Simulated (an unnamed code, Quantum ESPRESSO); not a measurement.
# 2H-WSeTe, 1 layer: the energy at a withheld member of a series

**Set-up.** Quantum ESPRESSO 7.5, PBE, GBRV ultrasoft. Cell and atoms are first relaxed; each strained cell is then held and the atoms relax in it. A periodic run with 15 Å of vacuum in the starting cell and a dipole correction gives the vacuum levels, and bands follow along a path. The bands are repeated with spin-orbit coupling and fully relativistic files. The series steps biaxial strain. Energies count from the lowest.

```
biaxial strain  energy (eV)
          -4 %       0.1412
          -3 %       0.0786
          -2 %       0.0350
          -1 %       0.0092
           0 %       0.0000
           2 %       0.0271
           3 %       0.0617
           4 %       0.1092
```

To predict: What is the energy at 1 %?

**Fit.** The rows at 0 % and 2 % give a slope of (0.0271 − (0.0000))/(2 − (0)) = 0.01355, so a straight line gives 0.0135 eV. A parabola through these and the row at -1 % gives 0.0060 eV.

**Check.** 0.0062 eV. The line misses by +0.0073 and the parabola by −0.0002 eV. The parabola does better.

**Limits.** Semilocal gaps are too small; the 1×1 cell can't ripple over many cells under compression as a free sheet would. These values are without spin-orbit coupling.

Wall times in the study that this comes from, which may hold more runs than are used here (TeWSe, 3 atoms), all on 4 MPI ranks of Arm Neoverse V2, shared host:

| program | run | level | k-mesh | cutoff | runs | wall time |
| --- | --- | --- | --- | --- | --- | --- |
| Quantum ESPRESSO's pw.x | relaxation of atoms | PBE | 12×12×1 | 50 Ry | 9 | 22 to 95 s each |
| Quantum ESPRESSO's pw.x | SCF | PBE | 12×12×1 | 40 Ry | 9 | 33 to 49 s each |
| Quantum ESPRESSO's pp.x | post-processing | PBE | – | – | 9 | 1 to 1.1 s each |
| Quantum ESPRESSO's pw.x | bands at fixed density | PBE | – | 40 Ry | 9 | 17 to 24 s each |
| Quantum ESPRESSO's pw.x | SCF | PBE, spin-orbit | 6×6×1 | 78 Ry | 9 | 62 to 74 s each |
| Quantum ESPRESSO's pw.x | bands at fixed density | PBE, spin-orbit | – | 78 Ry | 9 | 2.6 to 2.9 min each |

Each time is that of one step. Some steps read the files of earlier runs, which need not all be listed here.

[Logs are printed without paths, hosts, clocks, repeated set-up lines and the standing remarks that a program may print on its own settings, such as how far it seeks lower states.]
